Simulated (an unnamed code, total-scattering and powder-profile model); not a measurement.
## Cell from a noisy scan: Sc2Ag3

Simulated profile: kinematic lines, pseudo-Voigt shape with a Gaussian part from the instrument and a Lorentzian part 0.9λ/(D cos θ) + 4ε tan θ from the sample; no absorption or asymmetry.

Set-up: Cu Kα1+Kα2 X-rays, λ = 1.5406 Å (Kα1); 5° to 80° in steps of 0.013°; instrument width H² = U tan²θ + V tan θ + W with U = 0.0228, V = -0.0012, W = 0.0083 deg²; strongest peak 10000 counts, Poisson noise, background 1 % of it at low angle. The phase is pure Sc2Ag3. A made-up structure: cell and coordinates come from a PBEsol relaxation of a made-up starting structure. Peaks picked from the smoothed scan:

```
2θ (°)  height  FWHM (°)
15.353    64.0     0.357
22.470     5.7     0.348
27.326    51.9     0.378
31.015     2.6     0.389
38.617   100.0     0.442
39.444    95.8     0.314
42.565    24.6     0.400
48.644     8.6     0.444
50.989     2.9     0.405
52.908    12.1     0.455
56.376    24.2     0.483
64.350     6.0     0.517
67.967     5.0     0.415
69.288    11.7     0.467
70.975    21.1     0.954
73.609     3.3     0.500
```

Picked widths are read at half the prominence, so those of peaks with close neighbours or at the end of the range are artefacts. Each line has a Kα2 partner, which isn't picked apart here.

Q: What cell do the peaks give, and how far can it be trusted?

On hexagonal axes (1/d² = 4(h² + hk + k²)/(3a²) + l²/c²) the peaks free of neighbours at other d are 15.353° = 001, 22.470° = 100, 27.326° = 011, 31.015° = 002, 42.565° = 111, 48.644° = 201, 50.989° = 112, 52.908° = 103, 56.376° = 202, 64.350° = 121, 67.967° = 203, 69.288° = 104, 73.609° = 301. Least squares on the picked positions gives a = 4.5667 Å, c = 5.7673 Å, r.m.s. 0.0188° in 2θ. The other picked peaks are weak, overlap or lie at the end of the range, and are left out of the fit. Where Kα1 and Kα2 aren't resolved the maximum lies above the Kα1 position, which biases the cell low.

The simulation used a = 4.5687 Å, c = 5.7707 Å in P-3m1, with crystallites of 25 nm and microstrain 0.0002; 20 lines above 0.2 % of the strongest lie in the range and 16 maxima were picked. The fitted edges miss the true ones by up to 0.0035 Å.

In the true structure no condition holds for general hkl: the lattice is primitive. The space group sets no further condition on zones or rows. Absences alone leave P3, P-3, P312, P321, P3m1, P31m, P-31m, P-3m1, P6, P-6, P6/m, P622, P6mm, P-6m2, P-62m and P6/mmm; intensities must choose among them.

Measured cost: 16 s on 4 threads of Arm Neoverse V1, shared host (unnamed code, cell relaxation, PBEsol, Sc2Ag3, 5 atoms, k-mesh 7×7×5, cutoff 420 eV).

[Logs are printed without paths, hosts, clocks, repeated set-up lines and the standing remarks that a program may print on its own settings, such as how far it seeks lower states.]

[A formula made up here can match a known compound.]
